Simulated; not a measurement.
# λ, α²F and ρ(T) of HfRe2 in the C11b ordering, part 3 of 4

Each step names its level of theory.

So far, coupling constant λ: step 6 (electron–phonon run: q 2×2×2, k 6×6×6, scattering 8×8×8) 1.05. Also log mean phonon energy ħω_log (meV): step 6 18.3.

The structure was built from a prototype and need not be the compound's stable phase.

### Step 7. Resistivity: q 2×2×2, k 8×8×8, scattering 12×12×12

Level of this step: DFT PBE, scalar-relativistic, plane waves, PAW.

The next rung changes the k mesh of the density and its response; the scattering mesh, which samples the Fermi surface.

Input file input.yaml:

```yaml
crystal:
  lattice:
    - [3.2077913271, 0.0, 0.0]
    - [0.0, 3.2077913271, 0.0]
    - [1.6038956636, 1.6038956636, 4.8862313933]
  atoms:
    - { symbol: Hf, position: [0.0, 0.0, 0.0] }
    - { symbol: Re, position: [0.6735459287, 0.6735459287, 0.6529081425] }
    - { symbol: Re, position: [0.3264540713, 0.3264540713, 0.3470918575] }
kpoints:
  mp_grid: { grid: [8, 8, 8] }
hamiltonian:
  xc: pbe
scf:
  occupations: { method: methfessel_paxton, width: 0.2 }
output:
  eigenvalues: true
phonons:
  method: dfpt
  qmesh: [2, 2, 2]
  temperatures: { t_max: 1000, t_step: 50 }
  qpath:
    path:
      - [[0.0, 0.0, 0.0], [0.5, 0.5, 0.5], [0.5, 0.5, 0.75], [0.5, 0.0, 0.5], [0.0, 0.0, 0.0], [0.0, 0.0, 0.5], [0.44612663, 0.0, 0.72306331]]
      - [[0.55387337, 0.0, 0.27693669], [0.0, 0.0, 0.0]]
      - [[0.5, 0.5, 0.5], [0.55387337, 0.44612663, 0.5]]
      - [[0.44612663, 0.44612663, 0.94612663], [0.0, 0.0, 0.5]]
    npoints: 10
  electrical_resistivity:
    mesh: [12, 12, 12]
    temperatures: [20.0, 50.0, 77.0, 100.0, 150.0, 200.0, 300.0, 400.0, 600.0, 800.0]
```

The run is started by

```
$ dft run input.yaml --threads 4 --pin off --max-ram 8192MiB --backend cpu --events-out ev --progress --plain --runs-dir out
```

Numbers of over 12 decimals in the logs are rounded to 6 here.

The program printed:

```text
[...]
Crystal: 3 atoms, lattice volume = 50.279 Å³
Basis set: ecut = 420 eV, 965 PW (Γ), exchange–correlation on 80×80×80 points (8 copies of the dense FFT grid, shifted against one another)
Bands: 34, of which v1, the nominal top of the filled ones, is band 28 counted from 1 (27 counted from 0)
Symmetry: 16 space group operations
k-points: 59 of 512
[...]
400.00      1.9875e1              no      1.7338e1      1.7338e1      2.4950e1        2.0823e1          1.9968e1
    600.00      2.9848e1              no      2.5965e1      2.5965e1      3.7613e1        3.1671e1          2.9965e1
    800.00      3.9571e1              no      3.4363e1      3.4363e1      4.9988e1        4.2725e1          3.9708e1
[...]
vibrations of 8 cells: unjudged by the run; compare a larger repeat
[...]
[key lines of the parts left out:]
SCF converged after 10 iterations
Free energy (F): -37458.008490 eV
Fermi energy:    23.259738 eV
```

Elapsed: 3.4 min, on 4 threads of Arm Neoverse V2, shared host; peak memory 1.2 GiB; 13 min of CPU time.

This step gave:

| Item | Value |
| --- | --- |
| zero point energy | 0.07925 eV/cell |
| highest frequency, solved or plainly interpolated | 201.1 cm⁻¹ |
| Debye temperature (second moment) | 272 K |
| resistivity at 300 K | 14.71 μΩ cm, mean of the axes |
| coupling constant λ | 0.2916 |
| density of states at the Fermi level | 0.7352 states/eV a spin and cell |
| log mean phonon energy ħω_log | 16.58 meV |
| transport coupling constant λ_tr | 0.2822, 0.2822, 0.2922 (xx, yy, zz) |
| Drude plasma energy | 5.036, 5.036, 4.272 eV (xx, yy, zz) |
| resistivity times mean free path | 12.42, 12.42, 15.2 × 10⁻¹⁶ Ω m² (xx, yy, zz) |
| second-moment phonon energy ħω₂ | 17.64 meV, from the broadened α²F curve |

Some points of the scattering mesh along the symmetry lines, up to three branches each (those of largest λ), at most 39 rows; the frequencies are those of the scattering step, which can differ from the solved and plainly interpolated ones; single rows converge slowly. Mode couplings:

| q1 | q2 | q3 | branch | ħω (meV) | λ_q | half width (meV) |
| --- | --- | --- | --- | --- | --- | --- |
| 0.4167 | 0.4167 | 0.4167 | 3 | 16.05 | 0.0231 | 0.0137 |
| 0.4167 | 0.4167 | 0.4167 | 5 | 19.8 | 0.0162 | 0.0146 |
| 0.4167 | 0.4167 | 0.4167 | 6 | 20.7 | 0.0209 | 0.0207 |
| 0.5 | 0.1667 | 0.5833 | 1 | 13.67 | 0.0245 | 0.0106 |
| 0.5 | 0.1667 | 0.5833 | 2 | 14.76 | 0.0268 | 0.0135 |
| 0.5 | 0.1667 | 0.5833 | 3 | 15.71 | 0.0323 | 0.0184 |
| 0.1667 | 0 | 0.1667 | 4 | 15.93 | 0.106 | 0.062 |
| 0.1667 | 0 | 0.1667 | 5 | 15.96 | 0.12 | 0.0708 |
| 0.1667 | 0 | 0.1667 | 9 | 23.78 | 0.0548 | 0.0716 |
| 0 | 0 | 0.3333 | 6 | 19.48 | 0.118 | 0.104 |
| 0 | 0 | 0.3333 | 7 | 19.48 | 0.118 | 0.104 |
| 0 | 0 | 0.3333 | 9 | 22.72 | 0.0992 | 0.118 |
| 0 | 0 | 0.5 | 7 | 19.83 | 0.0389 | 0.0354 |
| 0 | 0 | 0.5 | 8 | 19.83 | 0.0389 | 0.0354 |
| 0 | 0 | 0.5 | 9 | 22.28 | 0.105 | 0.12 |

By its own test the run is not converged in the mesh. λ = 0.292 and 14.7 μΩ cm at 300 K, against 1.05 and 18.2 in the run with q 2×2×2, k 6×6×6, scattering 8×8×8 (-72.2 % and -19.0 %). The run's own test puts 56 % between its two finest meshes on the component of the resistivity at 300 K that moves most, more than that change. By the run's own test λ moves by 20 % between its two finest scattering meshes.

### Step 8. Tight relaxation (LDA, PAW)

The cell is relaxed at this level, with tight thresholds.

Total energies of two functionals don't compare.

This step: DFT LDA, scalar-relativistic, plane waves, PAW.

Input file input.yaml:

```yaml
crystal:
  lattice:
    - [3.2077238242, 0.0, 0.0]
    - [0.0, 3.2077238242, 0.0]
    - [1.6038619121, 1.6038619121, 4.8866596412]
  atoms:
    - { symbol: Hf, position: [0.0, 0.0, 0.0] }
    - { symbol: Re, position: [0.6735493728, 0.6735493728, 0.6529012544] }
    - { symbol: Re, position: [0.3264506272, 0.3264506272, 0.3470987456] }
kpoints:
  mp_grid: { grid: [10, 10, 10] }
hamiltonian:
  xc: lda
scf:
  occupations: { method: methfessel_paxton, width: 0.2 }
output:
  forces: true
  stress: true
  eigenvalues: true
basis:
  ecutwfc: 350.0
relax:
  adjacent_minimum: "off"
  f_tol: 0.001
  max_steps: 60
  cell: { stress_tol: 0.01 }
```

The program printed:

```text
[the first part of the log is left out]
  E_paw        = -23492.797146  (= ΣΔE_a)
  E_vpaw       = 1110.240167  (= ΣTr[D̂ρ^β])
  E_aug_tail   = -0.000213  (compensation charges beyond the density's cutoff)
  E_ewald      = -8976.818443
  E_core_change = 3.095395  (= ΣΔE_core)
  E_smearing   = -0.000301  (= −TS)
  E_closure    = -0.000000  (closes the sum)
  Σ components = -36692.633261   (vs F -36692.633261, Δ=0.00e0)
[...]
--- Stress (GPa, compression-positive) ---
        0.000071       0.000000       0.000000
        0.000000       0.000071       0.000000
        0.000000       0.000000      -0.000241
  P = ⅓ Tr σ = -0.0000 GPa (-0.000 kbar)
--- Band table (eV; the first three rows and the last of 102) ---
[...]
--- Relaxed structure (8 steps of the walk, 7 accepted, 3 SCFs on fresh bases) ---
[...]
cell:  # Å, volume = 47.7526 Å³
    - [3.156985, 0, 0.0]
    - [0, 3.156985, 0.0]
    - [1.578493, 1.578493, 4.791288]
  atoms:
    - { symbol: Hf, position: [0, 0, 0.0] }
    - { symbol: Re, position: [0.672843, 0.672843, 0.654314] }
    - { symbol: Re, position: [0.327157, 0.327157, 0.345686] }
```

Wall time 18 s (4 threads); peak memory 0.44 GiB; 69 s of CPU time.

Relaxation path:

| step | energy less that of the first step (eV) | largest force component (eV/Å) | pressure (GPa) | volume (Å³) |
| --- | --- | --- | --- | --- |
| 1 | 0.0000 | 0.0746 | -13.15 | 50.28 |
| 2 | 0.2822 | 0.2667 | 33.85 | 43.40 |
| 3 | -0.1156 | 0.0013 | -1.85 | 48.14 |
| 4 | -0.1194 | 0.0033 | 0.16 | 47.80 |
| 5 | -0.1194 | 0.0019 | 0.06 | 47.82 |
| 6 | -0.1194 | 0.0000 | 0.00 | 47.83 |
| 7 | -0.1080 | 0.0017 | -0.43 | 47.83 |
| 8 | -0.1085 | 0.0002 | 0.00 | 47.75 |
| 9 | -0.1081 | 0.0001 | -0.01 | 47.75 |
| 10 | -0.1081 | 0.0000 | 0.00 | 47.75 |
| 11 | -0.1081 | 0.0000 | 0.00 | 47.75 |

The log counts 3 steps on a newly chosen plane-wave basis, not all of them marked here; energy and pressure can jump at such steps. Relaxation step 2 was tried and not accepted.

| conventional cell, symmetrised | before | after | change |
| --- | --- | --- | --- |
| a (Å) | 3.208 | 3.157 | -1.6 % |
| b (Å) | 3.208 | 3.157 | -1.6 % |
| c (Å) | 9.773 | 9.583 | -2.0 % |
| volume (Å³/atom) | 16.76 | 15.92 | -5.0 % |

The relaxed structure:

```xyz
3
Lattice="3.1570 0.0000 0.0000 0.0000 3.1570 0.0000 1.5785 1.5785 4.7913" Properties=species:S:1:pos:R:3 pbc="T T T"
Hf    0.0000    0.0000    0.0000
Re    3.1570    3.1570    3.1350
Re    1.5785    1.5785    1.6563
```

Numbers from this step:

| Item | Value |
| --- | --- |
| pressure | -3.32e-5 GPa |
| volume per atom | 15.92 Å³ |

The largest force is now 2.3e-6 eV/Å and the largest stress component 2.4e-4 GPa, small enough for phonons.

### Step 9. Resistivity: cutoff 350 eV, LDA at its own relaxed cell

The functional sets the lattice constant, the bands and the force constants.

Input file input.yaml:

```yaml
crystal:
  lattice:
    - [3.1569850106, 0.0, 0.0]
    - [0.0, 3.1569850106, 0.0]
    - [1.5784925053, 1.5784925053, 4.7912884769]
  atoms:
    - { symbol: Hf, position: [0.0, 0.0, 0.0] }
    - { symbol: Re, position: [0.6728432282, 0.6728432282, 0.6543135436] }
    - { symbol: Re, position: [0.3271567718, 0.3271567718, 0.3456864564] }
kpoints:
  mp_grid: { grid: [6, 6, 6] }
hamiltonian:
  xc: lda
scf:
  occupations: { method: methfessel_paxton, width: 0.2 }
output:
  eigenvalues: true
basis:
  ecutwfc: 350.0
phonons:
  method: dfpt
  qmesh: [2, 2, 2]
  temperatures: { t_max: 1000, t_step: 50 }
  qpath:
    path:
      - [[0.0, 0.0, 0.0], [0.5, 0.5, 0.5], [0.5, 0.5, 0.75], [0.5, 0.0, 0.5], [0.0, 0.0, 0.0], [0.0, 0.0, 0.5], [0.44573118, 0.0, 0.72286559]]
      - [[0.55426882, 0.0, 0.27713441], [0.0, 0.0, 0.0]]
      - [[0.5, 0.5, 0.5], [0.55426882, 0.44573118, 0.5]]
      - [[0.44573118, 0.44573118, 0.94573118], [0.0, 0.0, 0.5]]
    npoints: 10
  electrical_resistivity:
    mesh: [8, 8, 8]
    temperatures: [20.0, 50.0, 77.0, 100.0, 150.0, 200.0, 300.0, 400.0, 600.0, 800.0]
  electron_occupations: "off"
```

The program printed:

```text
Warning: basis.ecutwfc = 350 eV is below the records' recommended 420 eV, and the density's cutoff is lower with it unless basis.ecutrho_ratio is high enough to keep the records' density cutoff: compare with a run at a higher cutoff
[...]
Crystal: 3 atoms, lattice volume = 47.753 Å³
Basis set: ecut = 350 eV, 699 PW (Γ), exchange–correlation on 72×72×72 points (8 copies of the dense FFT grid, shifted against one another)
Bands: 34, of which v1, the nominal top of the filled ones, is band 28 counted from 1 (27 counted from 0)
Symmetry: 16 space group operations
k-points: 30 of 216
[...]
SCF iter   1: F=—  HF=-36692.660227 eV  |F-HF|=—  |Δ(HF+E_count)|=         —  Δρ=6.16e-3  dr2=7.46e-3  ethr=1.77e-3  ⟨swp⟩=4.8  Hψ=3355  notcnv=0
[...]
SCF iter  10: F=-36692.659853 eV  HF=-36692.659853 eV  |F-HF|=1.46e-11  |Δ(HF+E_count)|=  7.28e-12  S|Δr|=    0.00e0  Δρ=2.96e-8  dr2=9.45e-13  ethr=1.00e-12  ⟨swp⟩=6.3  Hψ=4266  notcnv=0
SCF 1 converged in 10 iterations: F = -36692.659853 eV  dr2 = 9.45e-13
[...]
SCF iter   3: F=-36692.659853 eV  HF=-36692.659853 eV  |F-HF|=0.00e0  |Δ(HF+E_count)|=    0.00e0  S|Δr|=    0.00e0  Δρ=5.86e-8  dr2=8.94e-13  ethr=1.00e-12  ⟨swp⟩=1.0  Hψ=2160  notcnv=0
SCF 2 converged in 3 iterations: F = -36692.659853 eV  dr2 = 8.94e-13
[...]
SCF iter   1: F=—  HF=-36692.660227 eV  |F-HF|=—  |Δ(HF+E_count)|=         —  Δρ=6.16e-3  dr2=7.46e-3  ethr=1.77e-3  ⟨swp⟩=4.8  Hψ=3355  notcnv=0
[...]
SCF iter  10: F=-36692.659853 eV  HF=-36692.659853 eV  |F-HF|=1.46e-11  |Δ(HF+E_count)|=  7.28e-12  S|Δr|=    0.00e0  Δρ=2.95e-8  dr2=9.34e-13  ethr=1.00e-12  ⟨swp⟩=2.2  Hψ=2018  notcnv=0
SCF 3 converged in 10 iterations: F = -36692.659853 eV  dr2 = 9.34e-13
[...]
SCF converged after 10 iterations
[...]
Free energy (F): -36692.659853 eV
[...]
Internal energy: -36692.655205 eV  (E = F + TS)
E sigma→0 (E₀):  -36692.658691 eV
Entropy (-TS):   -0.004648 eV (-1.549 meV/atom)
Fermi energy:    24.313140 eV
[...]
--- Band table (eV; the first three rows and the last of 30) ---
  k-point 0: bands = [... 24 lower, 22.3338, 22.3338, 22.3548, 24.3454, 24.3454, 26.0960, 26.3965, 26.5209, ... 2 higher]
  k-point 1: bands = [... 24 lower, 22.2987, 22.2987, 22.4294, 24.0188, 24.0188, 25.8310, 25.9957, 26.1163, ... 2 higher]
  k-point 2: bands = [... 24 lower, 22.2297, 22.2297, 22.6016, 23.5819, 23.5819, 25.1498, 25.3466, 25.8559, ... 2 higher]
  k-point 29: bands = [... 24 lower, 21.1879, 21.7347, 23.7380, 24.7649, 25.4119, 25.7619, 25.7956, 25.8395, ... 2 higher]
[...]
ASR residual: 1.195e-5 → 0.000e0 eV/Å²; symmetrization residual: 1.002e-7 eV/Å²
  ASR residual per site (eV/Å²): 1.20e-5 5.12e-6 5.12e-6
  Γ frequencies (cm⁻¹): 0.00 0.00 0.00 129.24 129.24 150.25 150.25 194.02 194.04
--- Phonons (arbitrary-q DFPT): 4 irreducible q on the 2×2×2 mesh ---
[...]
interpolated dispersion: 94 rows × 9 modes
[...]
--- Electrical resistivity: potentials and phonons of a 2×2×2 supercell ---
[...]
at the Fermi level of each mesh (of a tensor a third of its trace):
[...]
8×8×8                     0.9584              5.2470    0.4220    0.4177          16.578
          4×4×4                     0.6676              4.0151    0.2931    0.2931          17.100
  resistivity on the deck's mesh, µΩ·cm:
[...]
20.00     9.0205e-3              no     8.4621e-3     8.4621e-3     1.0137e-2       1.9969e-2         9.7750e-3
     50.00     6.7431e-1              no     6.4431e-1     6.4431e-1     7.3430e-1       9.5159e-1         6.8569e-1
     77.00      2.2395e0              no      2.1397e0      2.1397e0      2.4389e0        2.6414e0          2.2730e0
    100.00      3.7755e0              no      3.6061e0      3.6061e0      4.1144e0        4.1881e0          3.8289e0
    150.00      6.9982e0              no      6.6843e0      6.6843e0      7.6260e0        7.4431e0          7.0914e0
    200.00      9.9838e0              no      9.5398e0      9.5398e0      1.0872e1        1.0524e1          1.0113e1
    300.00      1.5537e1              no      1.4860e1      1.4860e1      1.6892e1        1.6346e1          1.5735e1
    400.00      2.0748e1              no      1.9859e1      1.9859e1      2.2525e1        2.1873e1          2.1013e1
    600.00      3.0558e1              no      2.9290e1      2.9290e1      3.3094e1        3.2440e1          3.0954e1
    800.00      3.9932e1              no      3.8306e1      3.8306e1      4.3186e1        4.2795e1          4.0458e1
[...]
vibrations of 8 cells: unjudged by the run; compare a larger repeat
[...]
```

Elapsed: 92 s, on 4 threads; peak memory 0.77 GiB; 5.7 min of CPU time.

Numbers from this step:

```
zero point energy                                 : 0.08128 eV/cell
highest frequency, solved or plainly interpolated : 211.7 cm⁻¹
Debye temperature (second moment)                 : 279 K
resistivity at 300 K                              : 15.54 μΩ cm, mean of the axes
coupling constant λ                               : 0.422
density of states at the Fermi level              : 0.9584 states/eV a spin and cell
transport coupling constant λ_tr                  : 0.4177, 0.4177, 0.4179 (xx, yy, zz)
Drude plasma energy                               : 5.387, 5.387, 4.954 eV (xx, yy, zz)
resistivity times mean free path                  : 10.84, 10.84, 11.8 × 10⁻¹⁶ Ω m² (xx, yy, zz)
second-moment phonon energy ħω₂                   : 17.6 meV, from the broadened α²F curve
```

The Eliashberg function α²F has structure finer than the step of the table below, so its rows give means over 1 meV, whole bins alone (the curve runs from 0.103 to 26.1 meV). Peaks (meV: height): α²F 15.9: 0.675, 18.1: 0.500, 24.3: 0.372; α²F tr 15.9: 0.569, 18.6: 0.461, 22.9: 0.218, 24.3: 0.334.

Eliashberg function α²F against phonon energy; means over each step:

| phonon energy (meV) | α²F | α²F tr |
| --- | --- | --- |
| 2 | 2.4e-5 | 7.1e-6 |
| 3 | 1.9e-4 | 1.2e-4 |
| 4 | 7.3e-4 | 4.1e-4 |
| 5 | 0.00223 | 0.00133 |
| 6 | 0.00491 | 0.00311 |
| 7 | 0.00863 | 0.00592 |
| 8 | 0.0133 | 0.00969 |
| 9 | 0.0207 | 0.0159 |
| 10 | 0.0320 | 0.0260 |
| 11 | 0.0498 | 0.0440 |
| 12 | 0.0712 | 0.0657 |
| 13 | 0.151 | 0.146 |
| 14 | 0.199 | 0.215 |
| 15 | 0.404 | 0.405 |
| 16 | 0.502 | 0.455 |
| 17 | 0.303 | 0.327 |
| 18 | 0.388 | 0.374 |
| 19 | 0.297 | 0.316 |
| 20 | 0.198 | 0.214 |
| 21 | 0.129 | 0.137 |
| 22 | 0.152 | 0.166 |
| 23 | 0.183 | 0.194 |
| 24 | 0.282 | 0.249 |
| 25 | 0.212 | 0.231 |

Resistivity, by row:

| T (K) | ρ_xx (μΩ cm) | ρ_yy | ρ_zz | ρ by Ziman's lowest order, mean | ρ by relaxation times, mean | within 2 % of the coarser mesh |
| --- | --- | --- | --- | --- | --- | --- |
| 20 | 0.008462 | 0.008462 | 0.01014 | 0.01997 | 0.009775 | no |
| 50 | 0.6443 | 0.6443 | 0.7343 | 0.9516 | 0.6857 | no |
| 77 | 2.14 | 2.14 | 2.439 | 2.641 | 2.273 | no |
| 100 | 3.606 | 3.606 | 4.114 | 4.188 | 3.829 | no |
| 150 | 6.684 | 6.684 | 7.626 | 7.443 | 7.091 | no |
| 200 | 9.54 | 9.54 | 10.87 | 10.52 | 10.11 | no |
| 300 | 14.86 | 14.86 | 16.89 | 16.35 | 15.74 | no |
| 400 | 19.86 | 19.86 | 22.53 | 21.87 | 21.01 | no |
| 600 | 29.29 | 29.29 | 33.09 | 32.44 | 30.95 | no |
| 800 | 38.31 | 38.31 | 43.19 | 42.8 | 40.46 | no |

By its own test the run is not converged in the mesh. λ = 0.422 and 15.5 μΩ cm at 300 K, against 1.05 and 18.2 in the run with q 2×2×2, k 6×6×6, scattering 8×8×8 (-59.8 % and -14.4 %). The run's own test puts 84 % between its two finest meshes on the component of the resistivity at 300 K that moves most, more than that change; on the next coarser mesh the mean ρ changes by -27.1 % between the two runs, against -14.4 % on the finest. By the run's own test λ moves by 31 % between its two finest scattering meshes. A setting like this serves as a test and not for results.

(Continued in part 4 of 4.)

[Logs are printed without paths, hosts, clocks, repeated set-up lines and the standing remarks that a program may print on its own settings, such as how far it seeks lower states.]

[Hosts, paths, dates, database ids (printed as entryN), source tags and the programs' standing remarks are cut or masked in the printed files.]
